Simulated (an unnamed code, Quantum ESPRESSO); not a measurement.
# Complex bands of GaN, zinc blende type, lattice constant set to 4.481 Å, part 2 of 4

Wanted: the complex band structure of GaN, zinc blende type, lattice constant set to 4.481 Å, as for a tunnel barrier.

Quantum ESPRESSO 7.5; plane-wave DFT, LDA, GBRV ultrasoft pseudopotentials; cross-check by the unnamed code with PAW datasets.

So far. Step 2 (SCF with pw.x): The run needed 11 iterations to bring the estimated error under 1e-09 Ry.

## (3) Complex band structure

Level of this step: complex band structure by pwcond; plane-wave DFT, LDA, GBRV ultrasoft pseudopotentials (Quantum ESPRESSO).

ikind = 0 solves one period of the crystal for all kz, real and complex, at each energy and k across. ewind and epsproj trim the two-dimensional plane-wave basis; nz1 sets the subslabs.

Input file cbs.in:

```
&inputcond
  outdir = './out'
  prefixl = 'scf'
  band_file = 'cbs'
  ikind = 0
  ewind = 4.0
  epsproj = 1e-05
  nz1 = 7
  energy0 = 4.93
  denergy = -0.17
/
4
  0.00000000 0.00000000 1.00000000
  0.50000000 0.00000000 1.00000000
  0.50000000 0.50000000 1.00000000
  0.25000000 0.00000000 1.00000000
42
```

Launch:

```
OMP_NUM_THREADS=1 mpirun -n 2 pwcond.x -in cbs.in > cbs.out
```

What it wrote:

```text
[banner, memory and clock lines left out]
Program PWCOND v.7.5 starts

          URL

     ./out/scf.save/

     IMPORTANT: XC functional enforced from input :
     Exchange-correlation= PZ
                           (   1   1   0   0   0   0   0)
     Any further DFT definition will be discarded
     Please, verify this is what you really want

     Check: negative core charge=   -0.000002
     Reading collected, re-writing distributed wavefunctions

===== INPUT FILE containing the left lead =====

     GEOMETRY:

     lattice parameter (alat)  =       5.9877  a.u.
     the volume                =     303.5928 (a.u.)^3
     the cross section         =      35.8523 (a.u.)^2
     l of the unit cell        =       1.4142 (alat)
     number of atoms/cell      =            4
     number of atomic types    =            2

     crystal axes: (cart. coord. in units of alat)
               a(1) = (  1.0000  0.0000  0.0000 )
               a(2) = (  0.0000  1.0000  0.0000 )
               a(3) = (  0.0000  0.0000  1.4142 )

   Cartesian axes

     site n.     atom                  positions (alat units)
          1        Ga     tau(  1)=(  0.0000  0.0000  1.4142  )
          2        N      tau(  2)=(  0.5000  0.0000  0.3536  )
          3        Ga     tau(  3)=(  0.5000  0.5000  0.7071  )
          4        N      tau(  4)=(  0.0000  0.5000  1.0607  )

     nr1s                      =           25
     nr2s                      =           25
     nr3s                      =           36
     nr1sx                     =           25
     nr2sx                     =           25
     nr3sx                     =           36
     nr1                       =           27
     nr2                       =           27
     nr3                       =           40
     nr1x                      =           27
     nr2x                      =           27
     nr3x                      =           40

 _______________________________
  Radii of nonlocal spheres:

     type       ibeta     ang. mom.          radius (alat units)
       Ga         1         0                    0.3043
       Ga         2         0                    0.3043
       Ga         3         1                    0.3043
       Ga         4         1                    0.3043
       Ga         5         2                    0.3043
       Ga         6         2                    0.3043
       N          1         0                    0.2018
       N          2         0                    0.2018
       N          3         1                    0.2018
       N          4         1                    0.2018
----- General information -----

----- Complex band structure calculation -----

     nrx                       =           25
     nry                       =           25
     nz1                       =            7

     energy0               =         4.9E+00
     denergy               =        -1.7E-01
     nenergy               =         42
     ecut2d                =         4.0E+01
     ewind                 =         4.0E+00
     epsproj               =         1.0E-05

     number of k_|| points=    4
                       cryst. coord.
        k(    1) = (   0.0000000   0.0000000), wk =   0.2500000
        k(    2) = (   0.5000000   0.0000000), wk =   0.2500000
        k(    3) = (   0.5000000   0.5000000), wk =   0.2500000
        k(    4) = (   0.2500000   0.0000000), wk =   0.2500000
----- Information about left lead -----

     nocros                   =           18
     noins                    =           34
     norb                     =           70
     norbf                    =           70
     nrz                      =           36

      iorb      type   ibeta   ang. mom.   m       position (alat)
        1        1       1        0        1   taunew(   1)=(  0.0000  0.0000  0.0000)
        2        1       2        0        1   taunew(   2)=(  0.0000  0.0000  0.0000)
        3        1       3        1        1   taunew(   3)=(  0.0000  0.0000  0.0000)
        4        1       3        1        2   taunew(   4)=(  0.0000  0.0000  0.0000)
        5        1       3        1        3   taunew(   5)=(  0.0000  0.0000  0.0000)
        6        1       4        1        1   taunew(   6)=(  0.0000  0.0000  0.0000)
        7        1       4        1        2   taunew(   7)=(  0.0000  0.0000  0.0000)
        8        1       4        1        3   taunew(   8)=(  0.0000  0.0000  0.0000)
        9        1       5        2        1   taunew(   9)=(  0.0000  0.0000  0.0000)
       10        1       5        2        2   taunew(  10)=(  0.0000  0.0000  0.0000)
       11        1       5        2        3   taunew(  11)=(  0.0000  0.0000  0.0000)
       12        1       5        2        4   taunew(  12)=(  0.0000  0.0000  0.0000)
       13        1       5        2        5   taunew(  13)=(  0.0000  0.0000  0.0000)
       14        1       6        2        1   taunew(  14)=(  0.0000  0.0000  0.0000)
       15        1       6        2        2   taunew(  15)=(  0.0000  0.0000  0.0000)
       16        1       6        2        3   taunew(  16)=(  0.0000  0.0000  0.0000)
       17        1       6        2        4   taunew(  17)=(  0.0000  0.0000  0.0000)
       18        1       6        2        5   taunew(  18)=(  0.0000  0.0000  0.0000)
       19        2       1        0        1   taunew(  19)=(  0.5000  0.0000  0.3536)
       20        2       2        0        1   taunew(  20)=(  0.5000  0.0000  0.3536)
       21        2       3        1        1   taunew(  21)=(  0.5000  0.0000  0.3536)
       22        2       3        1        2   taunew(  22)=(  0.5000  0.0000  0.3536)
       23        2       3        1        3   taunew(  23)=(  0.5000  0.0000  0.3536)
       24        2       4        1        1   taunew(  24)=(  0.5000  0.0000  0.3536)
       25        2       4        1        2   taunew(  25)=(  0.5000  0.0000  0.3536)
       26        2       4        1        3   taunew(  26)=(  0.5000  0.0000  0.3536)
       27        1       1        0        1   taunew(  27)=(  0.5000  0.5000  0.7071)
       28        1       2        0        1   taunew(  28)=(  0.5000  0.5000  0.7071)
       29        1       3        1        1   taunew(  29)=(  0.5000  0.5000  0.7071)
       30        1       3        1        2   taunew(  30)=(  0.5000  0.5000  0.7071)
       31        1       3        1        3   taunew(  31)=(  0.5000  0.5000  0.7071)
       32        1       4        1        1   taunew(  32)=(  0.5000  0.5000  0.7071)
       33        1       4        1        2   taunew(  33)=(  0.5000  0.5000  0.7071)
       34        1       4        1        3   taunew(  34)=(  0.5000  0.5000  0.7071)
[...]
38        1       5        2        4   taunew(  38)=(  0.5000  0.5000  0.7071)
       39        1       5        2        5   taunew(  39)=(  0.5000  0.5000  0.7071)
       40        1       6        2        1   taunew(  40)=(  0.5000  0.5000  0.7071)
       41        1       6        2        2   taunew(  41)=(  0.5000  0.5000  0.7071)
       42        1       6        2        3   taunew(  42)=(  0.5000  0.5000  0.7071)
       43        1       6        2        4   taunew(  43)=(  0.5000  0.5000  0.7071)
       44        1       6        2        5   taunew(  44)=(  0.5000  0.5000  0.7071)
       45        2       1        0        1   taunew(  45)=(  0.0000  0.5000  1.0607)
       46        2       2        0        1   taunew(  46)=(  0.0000  0.5000  1.0607)
       47        2       3        1        1   taunew(  47)=(  0.0000  0.5000  1.0607)
       48        2       3        1        2   taunew(  48)=(  0.0000  0.5000  1.0607)
       49        2       3        1        3   taunew(  49)=(  0.0000  0.5000  1.0607)
       50        2       4        1        1   taunew(  50)=(  0.0000  0.5000  1.0607)
       51        2       4        1        2   taunew(  51)=(  0.0000  0.5000  1.0607)
       52        2       4        1        3   taunew(  52)=(  0.0000  0.5000  1.0607)
       53        1       1        0        1   taunew(  53)=(  0.0000  0.0000  1.4142)
       54        1       2        0        1   taunew(  54)=(  0.0000  0.0000  1.4142)
       55        1       3        1        1   taunew(  55)=(  0.0000  0.0000  1.4142)
       56        1       3        1        2   taunew(  56)=(  0.0000  0.0000  1.4142)
       57        1       3        1        3   taunew(  57)=(  0.0000  0.0000  1.4142)
       58        1       4        1        1   taunew(  58)=(  0.0000  0.0000  1.4142)
       59        1       4        1        2   taunew(  59)=(  0.0000  0.0000  1.4142)
       60        1       4        1        3   taunew(  60)=(  0.0000  0.0000  1.4142)
       61        1       5        2        1   taunew(  61)=(  0.0000  0.0000  1.4142)
       62        1       5        2        2   taunew(  62)=(  0.0000  0.0000  1.4142)
       63        1       5        2        3   taunew(  63)=(  0.0000  0.0000  1.4142)
       64        1       5        2        4   taunew(  64)=(  0.0000  0.0000  1.4142)
       65        1       5        2        5   taunew(  65)=(  0.0000  0.0000  1.4142)
       66        1       6        2        1   taunew(  66)=(  0.0000  0.0000  1.4142)
       67        1       6        2        2   taunew(  67)=(  0.0000  0.0000  1.4142)
       68        1       6        2        3   taunew(  68)=(  0.0000  0.0000  1.4142)
       69        1       6        2        4   taunew(  69)=(  0.0000  0.0000  1.4142)
       70        1       6        2        5   taunew(  70)=(  0.0000  0.0000  1.4142)
    k slab    z(k)  z(k+1)     crossing(iorb=1,norb)
    1   0.0000 0.0393 0.0393   1111111111111111110000000000000000000000000000000000000000000000000000
    2   0.0393 0.0786 0.0393   1111111111111111110000000000000000000000000000000000000000000000000000
    3   0.0786 0.1179 0.0393   1111111111111111110000000000000000000000000000000000000000000000000000
    4   0.1179 0.1571 0.0393   1111111111111111111111111100000000000000000000000000000000000000000000
    5   0.1571 0.1964 0.0393   1111111111111111111111111100000000000000000000000000000000000000000000
    6   0.1964 0.2357 0.0393   1111111111111111111111111100000000000000000000000000000000000000000000
    7   0.2357 0.2750 0.0393   1111111111111111111111111100000000000000000000000000000000000000000000
    8   0.2750 0.3143 0.0393   1111111111111111111111111100000000000000000000000000000000000000000000
    9   0.3143 0.3536 0.0393   0000000000000000001111111100000000000000000000000000000000000000000000
   10   0.3536 0.3928 0.0393   0000000000000000001111111100000000000000000000000000000000000000000000
   11   0.3928 0.4321 0.0393   0000000000000000001111111111111111111111111100000000000000000000000000
   12   0.4321 0.4714 0.0393   0000000000000000001111111111111111111111111100000000000000000000000000
   13   0.4714 0.5107 0.0393   0000000000000000001111111111111111111111111100000000000000000000000000
   14   0.5107 0.5500 0.0393   0000000000000000001111111111111111111111111100000000000000000000000000
   15   0.5500 0.5893 0.0393   0000000000000000001111111111111111111111111100000000000000000000000000
   16   0.5893 0.6285 0.0393   0000000000000000000000000011111111111111111100000000000000000000000000
   17   0.6285 0.6678 0.0393   0000000000000000000000000011111111111111111100000000000000000000000000
   18   0.6678 0.7071 0.0393   0000000000000000000000000011111111111111111100000000000000000000000000
   19   0.7071 0.7464 0.0393   0000000000000000000000000011111111111111111100000000000000000000000000
   20   0.7464 0.7857 0.0393   0000000000000000000000000011111111111111111100000000000000000000000000
   21   0.7857 0.8250 0.0393   0000000000000000000000000011111111111111111100000000000000000000000000
   22   0.8250 0.8642 0.0393   0000000000000000000000000011111111111111111111111111000000000000000000
   23   0.8642 0.9035 0.0393   0000000000000000000000000011111111111111111111111111000000000000000000
   24   0.9035 0.9428 0.0393   0000000000000000000000000011111111111111111111111111000000000000000000
   25   0.9428 0.9821 0.0393   0000000000000000000000000011111111111111111111111111000000000000000000
   26   0.9821 1.0214 0.0393   0000000000000000000000000011111111111111111111111111000000000000000000
   27   1.0214 1.0607 0.0393   0000000000000000000000000000000000000000000011111111000000000000000000
   28   1.0607 1.0999 0.0393   0000000000000000000000000000000000000000000011111111000000000000000000
   29   1.0999 1.1392 0.0393   0000000000000000000000000000000000000000000011111111111111111111111111
   30   1.1392 1.1785 0.0393   0000000000000000000000000000000000000000000011111111111111111111111111
   31   1.1785 1.2178 0.0393   0000000000000000000000000000000000000000000011111111111111111111111111
   32   1.2178 1.2571 0.0393   0000000000000000000000000000000000000000000011111111111111111111111111
   33   1.2571 1.2964 0.0393   0000000000000000000000000000000000000000000011111111111111111111111111
   34   1.2964 1.3356 0.0393   0000000000000000000000000000000000000000000000000000111111111111111111
   35   1.3356 1.3749 0.0393   0000000000000000000000000000000000000000000000000000111111111111111111
   36   1.3749 1.4142 0.0393   0000000000000000000000000000000000000000000000000000111111111111111111
 ngper, shell number =          113          19
 ngper, n2d =          113          98
---  E-Ef =    4.9300000  k =    0.0000000   0.0000000
---  ie =          1  ik =          1
 Nchannels of the left tip =            0
 Right moving states:
   k1(2pi/a)   k2(2pi/a)   E-Ef (eV)
 Left moving states:
   k1(2pi/a)   k2(2pi/a)   E-Ef (eV)

---  E-Ef =    4.7600000  k =    0.0000000   0.0000000
---  ie =          2  ik =          1
 Nchannels of the left tip =            0
 Right moving states:
   k1(2pi/a)   k2(2pi/a)   E-Ef (eV)
 Left moving states:
   k1(2pi/a)   k2(2pi/a)   E-Ef (eV)
[... further energies and points left out ...]
---  E-Ef =   -1.8700000  k =    0.2500000   0.0000000
---  ie =         41  ik =          4
 Nchannels of the left tip =            2
 Right moving states:
   k1(2pi/a)   k2(2pi/a)   E-Ef (eV)
   0.2969936   0.0000000  -1.8700000
   0.4290648   0.0000000  -1.8700000
 Left moving states:
   k1(2pi/a)   k2(2pi/a)   E-Ef (eV)
  -0.2969906   0.0000000  -1.8700000
  -0.4290601   0.0000000  -1.8700000

---  E-Ef =   -2.0400000  k =    0.2500000   0.0000000
---  ie =         42  ik =          4
 Nchannels of the left tip =            2
 Right moving states:
   k1(2pi/a)   k2(2pi/a)   E-Ef (eV)
   0.2179842   0.0000000  -2.0400000
   0.4055361   0.0000000  -2.0400000
 Left moving states:
   k1(2pi/a)   k2(2pi/a)   E-Ef (eV)
  -0.2179813   0.0000000  -2.0400000
  -0.4055317   0.0000000  -2.0400000

Note: The following floating-point exceptions are signalling: IEEE_UNDERFLOW_FLAG IEEE_DENORMAL
Note: The following floating-point exceptions are signalling: IEEE_UNDERFLOW_FLAG IEEE_DENORMAL
```

Read from the output:

* peak of the smallest κ at the zone centre: 0.143 Å⁻¹
* energy of the peak at the zone centre: 0.85 eV
* peak of the smallest κ at (1/2, 0): 0.38 Å⁻¹
* peak of the smallest κ at (1/4, 0): 0.379 Å⁻¹

K across = (0, 0) in the cell's reciprocal vectors; values within 0.0025 1/Å of each other count once, columns are sorted by size at each energy, a dash where no further value was kept. Im kz of the slowest decaying states against energy, zero at the highest filled level of the SCF mesh:

```csv
energy (eV),decay 1 (Å⁻¹),decay 2 (Å⁻¹),decay 3 (Å⁻¹)
-2.04,1.05,1.77,1.85
-1.87,1.02,1.76,1.84
-1.70,1.00,1.76,1.83
-1.53,0.978,1.76,1.83
-1.36,0.955,1.75,1.82
-1.02,0.911,1.75,1.8
-0.85,0.889,1.74,1.79
-0.68,0.868,1.74,1.78
-0.51,0.846,1.74,1.77
-0.34,0.824,1.73,1.76
-0.17,0.803,1.73,1.75
0.00,0.015,0.02,0.781
0.17,0.085,0.193,0.759
0.34,0.113,0.268,0.737
0.68,0.139,0.367,0.692
0.85,0.143,0.404,0.668
1.02,0.143,0.436,0.645
1.19,0.138,0.464,0.62
1.36,0.126,0.489,0.595
1.53,0.108,0.512,0.568
1.70,0.078,0.531,0.541
1.87,0.512,0.55,1.34
2.04,0.481,0.566,1.31
2.21,0.447,0.581,1.27
2.55,0.371,0.607,1.22
2.72,0.326,0.618,1.19
2.89,0.271,0.628,1.16
3.06,0.202,0.637,1.13
3.23,0.082,0.645,1.10
3.40,0.653,1.07,1.53
3.57,0.659,1.04,1.51
3.74,0.665,1.01,1.50
3.91,0.671,0.976,1.49
4.25,0.679,0.913,1.47
4.42,0.682,0.881,1.45
4.59,0.03,0.685,0.847
4.76,0.12,0.687,0.812
4.93,0.162,0.688,0.776
```

K across = (0, 0) in the cell's reciprocal vectors. The Re kz of states that move upwards by energy, zero at the highest filled level of the SCF mesh:

```csv
energy (eV),channel 1 (Å⁻¹),channel 2 (Å⁻¹),channel 3 (Å⁻¹)
-2.04,-0.454,0.529,0.529
-1.70,-0.394,0.649,0.649
-1.36,-0.642,-0.642,-0.333
-1.02,-0.533,-0.533,-0.271
-0.68,-0.418,-0.418,-0.206
-0.34,-0.285,-0.285,-0.135
0.00,-,-,-
0.34,-,-,-
0.68,-,-,-
1.02,-,-,-
1.36,-,-,-
1.53,-,-,-
1.87,0.0301,-,-
2.21,0.138,-,-
2.55,0.208,-,-
2.89,0.272,-,-
3.23,0.334,-,-
3.57,0.255,0.399,-
3.91,0.380,0.468,-
4.25,0.493,0.550,-
4.59,-,-,-
4.93,-,-,-
```

K across = (1/2, 0) in the cell's reciprocal vectors; values within 0.0025 1/Å of each other count once, columns are sorted by size at each energy, a dash where no further value was kept. Table of Im kz of the slowest decaying states by energy, zero at the highest filled level of the SCF mesh:

```csv
energy (eV),decay 1 (Å⁻¹),decay 2 (Å⁻¹),decay 3 (Å⁻¹)
-2.04,0.987,1.73,-
-1.87,0.936,1.70,-
-1.53,0.798,1.63,-
-1.36,0.693,1.60,-
-1.02,1.55,2.25,-
-0.85,0.122,0.538,0.542
-0.68,0.173,0.674,-
-0.34,0.24,0.803,1.44
-0.17,0.264,0.841,1.42
0.00,0.285,0.871,1.39
0.17,0.303,0.894,1.37
0.34,0.318,0.912,1.35
0.68,0.342,0.939,-
0.85,0.352,0.949,1.28
1.02,0.36,0.957,1.25
1.36,0.372,0.968,1.21
1.53,0.376,0.971,1.19
1.87,0.38,0.975,1.14
2.04,0.379,0.976,1.12
2.21,0.378,0.976,1.10
2.55,0.371,0.973,1.05
2.72,0.365,0.97,1.03
3.06,0.348,0.964,0.985
3.23,0.337,0.96,-
3.57,0.307,0.917,0.95
3.74,0.288,0.895,0.944
3.91,0.265,0.872,0.938
4.25,0.203,0.826,0.925
4.42,0.157,0.802,0.917
4.76,0.754,0.901,2.13
4.93,0.729,0.892,2.12
```

K across = (1/2, 1/2) in the cell's reciprocal vectors; values within 0.0025 1/Å of each other count once, columns are sorted by size at each energy, a dash where no further value was kept. Table of Im kz of the slowest decaying states by energy, zero at the highest filled level of the SCF mesh:

```csv
energy (eV),decay 1 (Å⁻¹),decay 2 (Å⁻¹),decay 3 (Å⁻¹)
-2.04,0.303,0.347,2.17
-1.87,0.325,0.376,2.17
-1.70,0.342,0.4,2.17
-1.53,0.356,0.42,2.16
-1.36,0.367,0.438,2.16
-1.02,0.383,0.467,2.15
-0.85,0.388,0.479,2.15
-0.68,0.392,0.49,2.15
-0.51,0.395,0.499,2.14
-0.34,0.396,0.507,2.14
-0.17,0.396,0.514,2.14
0.00,0.395,0.52,2.13
0.17,0.393,0.525,2.13
0.34,0.39,0.529,2.12
0.68,0.38,0.535,2.12
0.85,0.373,0.537,2.11
1.02,0.366,0.538,2.11
1.19,0.357,0.539,2.10
1.36,0.347,0.539,2.1
1.53,0.336,0.538,2.10
1.70,0.324,0.537,2.09
1.87,0.31,0.535,2.09
2.04,0.294,0.533,2.08
2.21,0.276,0.53,2.08
2.55,0.233,0.522,2.07
2.72,0.206,0.518,2.06
2.89,0.172,0.513,2.06
3.06,0.129,0.507,2.05
3.23,0.053,0.5,2.05
3.40,0.493,2.04,2.35
3.57,0.485,2.04,2.34
3.74,0.477,2.03,2.33
3.91,0.468,2.03,2.32
4.25,0.447,2.02,2.23
4.42,0.435,2.01,2.18
4.59,0.422,2.01,2.15
4.76,0.408,2,2.11
4.93,0.393,1.99,2.08
```

K across = (1/4, 0) in the cell's reciprocal vectors; values within 0.0025 1/Å of each other count once, columns are sorted by size at each energy, a dash where no further value was kept. Im kz of the slowest decaying states against energy, zero at the highest filled level of the SCF mesh:

```csv
energy (eV),decay 1 (Å⁻¹),decay 2 (Å⁻¹),decay 3 (Å⁻¹)
-2.04,0.155,1.37,1.69
-1.87,0.16,1.34,1.67
-1.53,0.149,1.29,1.65
-1.36,0.13,1.27,1.63
-1.02,1.22,1.60,1.75
-0.85,1.19,1.59,1.74
-0.68,1.17,1.57,1.72
-0.34,0.15,1.12,1.54
-0.17,0.128,0.199,1.09
0.00,0.235,0.272,1.07
0.17,0.263,0.358,1.04
0.34,0.287,0.423,1.02
0.68,0.323,0.524,0.973
0.85,0.336,0.565,0.95
1.02,0.348,0.602,0.926
1.36,0.365,0.667,0.879
1.53,0.371,0.696,0.855
1.87,0.378,0.75,0.808
2.04,0.379,0.776,0.783
2.21,0.378,0.759,0.801
2.55,0.371,0.708,0.855
2.72,0.365,0.682,0.884
3.06,0.345,0.628,0.974
3.23,0.33,0.599,1.02
3.57,0.284,0.538,1.01
3.74,0.245,0.505,1.01
3.91,0.171,0.469,1.00
4.25,0.324,0.386,0.991
4.42,0.336,0.369,0.985
4.76,0.192,0.426,0.971
4.93,0.446,0.963,1.11
```

(Part 2 of 4 ends here.)

[Logs are printed without paths, hosts, clocks, repeated set-up lines and the standing remarks that a program may print on its own settings, such as how far it seeks lower states.]

[Hosts, paths, dates, database ids (printed as entryN), source tags and the programs' standing remarks are cut or masked in the printed files.]

[Maps of the electrostatic potential energy from the unnamed code leave out the sawtooth potential of an applied field or a dipole correction, so their vacuum need not be flat; planar profiles and work functions include it.]
